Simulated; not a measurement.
# LiSc (hypothetical): B_T against temperature, fitted and tested on a withheld row

System: LiSc (hypothetical), 1 Sc and 1 Li in the cell, space group Pm-3m. Cell as run: a = 3.451, b = 3.451, c = 3.451 Å, angles 90.0, 90.0, 90.0°, 2 atoms. From the study “LiSc (hypothetical, Pm-3m): thermal expansion from first principles”.

Method: DFT PBEsol, scalar-relativistic, plane waves, PAW. Settings shared by all rows: cutoff 487.2 eV, 12×12×12 k-mesh, Methfessel-Paxton occupations, smearing width 0.2 eV, 2×2×2 q-mesh. The program's warnings: thermal expansion settings. C_P at room temperature is 95 % of the classical 3R an atom. In this metal the study includes the electrons' free energy, which adds a term that grows with temperature, so the heat capacities need not level off at 3R.

Quasi-harmonic; a, b, c are the run's own cell vectors.

Computed values, one withheld:

| temperature (K) | B_T (GPa) |
| --- | --- |
| 0 | 36.72 |
| 50 | 36.64 |
| 100 | 36.37 |
| 150 | 35.98 |
| 200 | 35.54 |
| 250 | 35.07 |
| 298.15 | 34.59 |
| 300 | 34.57 |
| 350 | 34.06 |
| 400 | 33.53 |
| 450 | ? |
| 500 | 32.45 |
| 550 | 31.89 |
| 600 | 31.31 |
| 650 | 30.73 |

**Question.** Fit the rows given and predict the B_T at temperature = 450 K.

**Law.** Once most modes are excited, both the growth of the volume and the vibrations' own part of the curvature go almost in proportion to T, so B_T is close to a straight line. Only rows from 300 K up are used. In symbols, B_T = c0 + c1 τ, τ = T/100 K, with B_T in GPa.

**Fit.** Least squares on 7 rows: the means are 4.78571 for τ and 32.6486 for the value; the sums about the means are Sxx = 10.4286 and Sxy = -11.4371. So c1 = Sxy/Sxx = -1.0967 and c0 = 32.6486 − c1 × 4.78571 = 37.8971.

| temperature (K) | τ | computed | fit | computed − fit |
| --- | --- | --- | --- | --- |
| 300 | 3 | 34.57 | 34.607 | -0.037 |
| 350 | 3.5 | 34.06 | 34.059 | 0.001 |
| 400 | 4 | 33.53 | 33.510 | 0.020 |
| 500 | 5 | 32.45 | 32.414 | 0.036 |
| 550 | 5.5 | 31.89 | 31.865 | 0.025 |
| 600 | 6 | 31.31 | 31.317 | -0.007 |
| 650 | 6.5 | 30.73 | 30.769 | -0.039 |

The modulus falls by 1.1 GPa for each 100 K, 3.2 % of its value at 300 K.

**Prediction.** At temperature = 450 K, τ = 4.5, so the law predicts 32.962 GPa. The computed value is 32.99 GPa, 0.028 above the prediction (0.1 % of it). The row lies between fitted rows, so this is an interpolation. The miss is about equal to the rms residual of the fit, 0.027.

Run time: 4.5 min on 4 threads of Arm Neoverse V1, shared host (DFPT phonons and thermal expansion, PBEsol, LiSc, 2 atoms, k-mesh 12×12×12, cutoff 487.2 eV, q-mesh 2×2×2).

[Hosts, paths, dates, database ids (printed as entryN), source tags and the programs' standing remarks are cut or masked in the printed files.]

[A step with changed settings may run another functional than the one named; its input shows which.]

[Pressures of single members of a volume series are the stress at the run's cutoff; with an incomplete basis they can lie off −dE/dV of the same runs, and they are not shown converged.]
